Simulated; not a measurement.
# Vacuum decay of the filled states of Al(322) and the change of tunnelling current per ångström

I have a computed set of tunnelling images of Al(322), a stepped surface with narrow (111)-like terraces, taken at a sample bias of −0.1 V. Before I read heights from them, I want to know how steeply the density of the filled states should fall into the vacuum. That slope converts a change of current into a change of height.

| quantity | symbol | value | unit | origin |
| --- | --- | --- | --- | --- |
| work function of the upper face | φ | 4.063 | eV | computed [1] |
| sample bias: states between the Fermi level and eV count | V | −0.1 | V | chosen condition |
| middle of the range of heights, 3 to 5 Å over the top atoms, in which the decay is read | z | 4 | Å | chosen condition |
| computed decay constant: half the slope of ln(density) between 3 and 5 Å | κ_ref | 1.070 | 1/Å | computed [1] |

[1] Computed: unnamed code, plane-wave DFT, PBE-D3(BJ), built-in PAW; Tersoff-Hamann images.

Constants: ħ^2/2m_0 = 3.81 eV Å².

## A flat barrier

I take the potential outside the metal as flat at the vacuum level. With energies E counted from the Fermi level, the Schrödinger equation then gives a state of parallel wavevector k the amplitude

ψ ∝ exp(−√(κ² + k²) z), with ħ²κ²/2m₀ = φ − E.

For the current I use the Tersoff-Hamann picture: it follows the density |ψ|², summed over the states in the bias window, at the centre of the tip. The tip's own electronic structure and its field drop out.

At the Fermi level, for k = 0:

κ_F = √(2m₀φ)/ħ = √(4.063 eV / 3.81 eV Å²) = 1.033 Å⁻¹

## Which energies count

The window runs from eV = −0.1 eV up to the Fermi level. Higher states reach farther out. From dκ/dE = −1/(2κ·ħ²/2m₀), the density exp(−2κz) grows with energy as exp(E/E₀), where

E₀ = (ħ²/2m₀) κ_F/z = 3.81 eV Å² × 1.033 Å⁻¹ / 4 Å = 0.9839 eV.

I assume a flat density of states. This is crude, but it does little harm: whatever the weights, the mean energy stays inside the narrow window, so κ can move by less than 0.01 Å⁻¹. The weighted mean energy is then

⟨E⟩ = eV − E₀ + eV/(exp(eV/E₀) − 1)

⟨E⟩ = −0.1 − 0.9839 + (−0.1)/(exp(−0.1/0.9839) − 1) = −0.0492 eV.

The window is narrow against E₀, so the mean must lie close to its middle and slightly above it, as it does. The decay constant at this energy is

κ = √((φ − ⟨E⟩)/(ħ²/2m₀)) = √((4.063 + 0.0492)/3.81) = 1.039 Å⁻¹.

## Parallel momentum

States with k ≠ 0 decay faster, so they drop out as the tip withdraws and the total falls more steeply than exp(−2κz). If all k weigh alike at z = 0, the sum per unit area is

(1/4π²) ∫ exp(−2z√(κ² + k²)) d²k ≈ κ/(4πz) · exp(−2κz).

I have dropped a term smaller by 1/(2κz), about an eighth; keeping it would add only some 0.01 Å⁻¹ below. The factor 1/z adds 1/z to the logarithmic slope of the density, hence half of that to the decay constant:

κ_app = κ + 1/(2z) = 1.039 + 1/(2 × 4) = 1.164 Å⁻¹

For a withdrawal of one ångström the current falls by

f = exp(2κ_app · 1 Å) = exp(2 × 1.164) = 10.3,

and one decade takes

d₁₀ = ln 10/(2κ_app) = 2.303/(2 × 1.164 Å⁻¹) = 0.989 Å.

## The computed density

The full calculation is plane-wave DFT with PBE-D3(BJ), read in the same Tersoff-Hamann picture. It gives these planar means:

Computed planar mean of the density of the window (computed: unnamed code, plane-wave DFT, PBE-D3(BJ), built-in PAW; Tersoff-Hamann images):

| height over the top atom (Å) | density (e/Å³) |
| --- | --- |
| 3.000 | 2.535×10⁻⁵ |
| 3.500 | 8.906×10⁻⁶ |
| 4.000 | 3.071×10⁻⁶ |
| 4.500 | 1.045×10⁻⁶ |
| 5.000 | 3.520×10⁻⁷ |

Half the slope of the logarithm between 3 and 5 Å is κ_ref = 1.070 Å⁻¹. Read as a simple barrier, this slope would mean

φ_app = ħ²κ_ref²/2m₀ = 3.81 × 1.070² = 4.36 eV,

which is 0.30 eV above the work function of the same calculation.

| step | symbol | value | unit |
| --- | --- | --- | --- |
| decay constant at the Fermi level | κ_F | 1.033 | 1/Å |
| energy scale of the weighting | E_0 | 0.9839 | eV |
| mean energy of the states seen | ⟨E⟩ | −0.0492 | eV |
| decay constant at that energy, zero parallel momentum | κ | 1.039 | 1/Å |
| with the sum over parallel momenta | κ_app | 1.164 | 1/Å |
| fall of the current for one ångström | f | 10.3 | – |
| distance for one decade | d_10 | 0.989 | Å |
| apparent barrier height that this slope means | φ_app | 4.36 | eV |

| quantity | by hand | reference | unit | hand value less reference |
| --- | --- | --- | --- | --- |
| decay constant, zero parallel momentum | 1.039 | 1.070 (a) | 1/Å | −0.031 (−2.9 %) |
| decay constant with the sum over parallel momenta | 1.164 | 1.070 (a) | 1/Å | +0.094 (+8.8 %) |
| fall of the current for one ångström | 10.3 | 8.50 (a) | – | +1.80 (+21 %) |

(a) Full calculation, as in [1].

## Two errors that cancel

The estimate without parallel momentum comes closer, and I was tempted to conclude that only states near the centre of the surface zone carry the tail. The table speaks against so simple a reading. The factor by which the density falls over half an ångström grows steadily, from about 2.8 at the inner end to about 3.0 at the outer end: the decay steepens outward. In a flat barrier a single k gives a constant factor, and any mixture of k gives a falling one, because the fast-decaying parts die first. The potential in the calculation is therefore not flat here. An exchange-correlation tail that holds it below the vacuum level a few ångströms out, and weakens farther off, would have this effect. But the program warns that its exchange-correlation potential is rough where the density is thin, and that is where I read the slope. The steepening may be partly or wholly numerical; the table cannot separate the two.

Such a tail can only make a k = 0 state decay more slowly than the flat barrier does. Yet the computed constant lies above the flat k = 0 value, by more than the width of the bias window could explain. If the tail is real and smooth, parallel momentum must contribute, and the 2.9 % agreement of the simpler estimate rests on leaving out two effects of opposite sign. A rough potential, however, may also rise above the vacuum level in places and steepen the decay by itself. I therefore take the cancellation as likely, not as shown.

How much of the +0.094 Å⁻¹ miss of the fuller estimate is due to the tail? The decay constant changes by about 0.13 Å⁻¹ per eV of barrier, so the tail alone would have to lower the potential by roughly 0.7 eV on average between 3 and 5 Å. The slope alone cannot tell how much of this it does. Unequal weights of the parallel momenta could account for the rest, and so could the roughness of the potential. A comparison of bias windows does not settle the weights. The empty states just above the Fermi level decay more steeply than the filled ones just below it, although their barrier is lower; in wider windows the order is the reverse. A window of 0.1 eV holds only those states that a finite mesh of k points happens to place there, and the smearing of the occupations is not small against its width. I have varied neither mesh nor smearing, so this contrast may be a matter of sampling. The origin of z, uncertain by about an ångström, shifts the estimate by only 0.03 to 0.04 Å⁻¹.

## What this says of aluminium

The current changes by a factor of 8.50 per ångström in the full calculation and by about ten in my estimate. I will use the computed slope for heights in these images, since both come from the same calculation. As a value for Al(322) itself it is less certain: its dependence on the k mesh and the smearing is untested, and the potential is rough in the region where it is read. For a real microscope neither number is final: the barrier is then the mean of two work functions, lowered by the image force, which a semilocal potential lacks.

Parallel momentum in a nearly free-electron metal would raise φ_app above φ, but the excess found here does not prove that origin. The momenta that survive at 4 Å reach to about √(κ/z), roughly 0.5 Å⁻¹, well inside the Fermi sphere of aluminium, so the metal can supply states over this whole range of k, with weights that this calculation leaves open. In this calculation, and for this bias window, a work function read from the slope alone comes out 0.30 eV too high; other windows give other slopes.

Wall times in the study that this comes from, which may hold more runs than are used here (PBE-D3(BJ), Al, 19 atoms, cutoff 420 eV), all on 2 threads of Arm Neoverse V1, shared host:

| run | k-mesh | wall time |
| --- | --- | --- |
| relaxation of atoms | 10×3×1 | 2.1 min |
| SCF and DOS | 20×6×1 | 4.5 min |
